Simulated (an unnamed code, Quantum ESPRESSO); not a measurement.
## GaSb [001], zinc blende: pulling along c

The c axis is held at a set length while the cell relaxes sideways. How do the lateral strain and the stress follow? The strained cell has c along the load; unstrained it is a = 4.3234 Å, b = 4.3234 Å, c = 6.1143 Å, α = 90.00°, β = 90.00°, γ = 90.00°, with 4 atoms.

Calculated with Quantum ESPRESSO 7.5, PBEsol, PseudoDojo 0.4.1 norm-conserving potentials, cutoff 1170 eV, Fermi–Dirac smearing 0.02 eV, k-mesh 7×7×5, no spin polarisation, no spin-orbit coupling.

Relaxed positions at 0 %:

```csv
atom,x,y,z
Sb,0.5000,0.0000,0.7500
Sb,0.0000,0.5000,0.2500
Ga,0.0000,0.0000,0.0000
Ga,0.5000,0.5000,0.5000
```

| ε_c (%) | a (Å) | c (Å) | ε_a (%) | σ (GPa, tension positive) |
| --- | --- | --- | --- | --- |
| −3 | 4.3693 | 5.9308 | 1.062 | −1.50 |
| −2 | 4.3543 | 5.9920 | 0.715 | −0.97 |
| 0 | 4.3251 | 6.1143 | 0.038 | 0.10 |
| 1 | 4.3126 | 6.1754 | −0.250 | 0.67 |
| 2 | 4.3003 | 6.2365 | −0.535 | 1.29 |
| 3 | 4.2874 | 6.2977 | −0.834 | 1.90 |

**Question.** Fit both responses and give the free strain and the stress at −1 %, a row left out above.

Least squares with y = y0 + y1 ε + y2 ε² (ε in %) gives ε_a = 0.052 + (−0.3147) ε + (0.0073) ε² and σ = 0.10 + (0.566) ε + (0.011) ε² GPa. The linear terms put the ratio of free to applied strain at −0.315 and the Young modulus at 57 GPa.

At −1 % the free strain comes out as 0.374 %. The run itself gives 0.378 %, so the estimate misses by 0.004 %; the fitted rows themselves lie up to 0.014 % off the law.

The stress comes out as −0.45 GPa. The run itself gives −0.43 GPa, so the estimate misses by 0.02 GPa; the fitted rows themselves lie up to 0.01 GPa off the law.

Along a cube axis ν = C12/(C11 + C12) and Y = (C11 − C12)(C11 + 2C12)/(C11 + C12), so C11 = Y(1 − ν)/[(1 + ν)(1 − 2ν)] = 80 GPa and C12 = 37 GPa.

The same fit over all rows at other levels or in other programs gives the strain ratio = −0.315 with PBEsol (unnamed code) and −0.312 with PBEsol (Quantum ESPRESSO, GBRV).

Wall times in the study that this comes from, which may hold more runs than are used here (PBEsol, GaSb), on shared hosts:

| program | run | atoms | k-mesh | cutoff | hardware | runs | wall time |
| --- | --- | --- | --- | --- | --- | --- | --- |
| unnamed code | cell relaxation | 2 | 8×8×8 | 600 eV | 4 threads of Arm Neoverse V1 | 1 | 5.3 s |
| unnamed code | cell relaxation | 4 | 7×7×5 | 600 eV | 4 threads of Arm Neoverse V1 | 4 | 9.8 to 20 s each |
| unnamed code | cell relaxation and bands | 4 | 7×7×5 | 600 eV | 4 threads of Arm Neoverse V1 | 3 | 28 to 31 s each |

[Logs are printed without paths, hosts, clocks, repeated set-up lines and the standing remarks that a program may print on its own settings, such as how far it seeks lower states.]
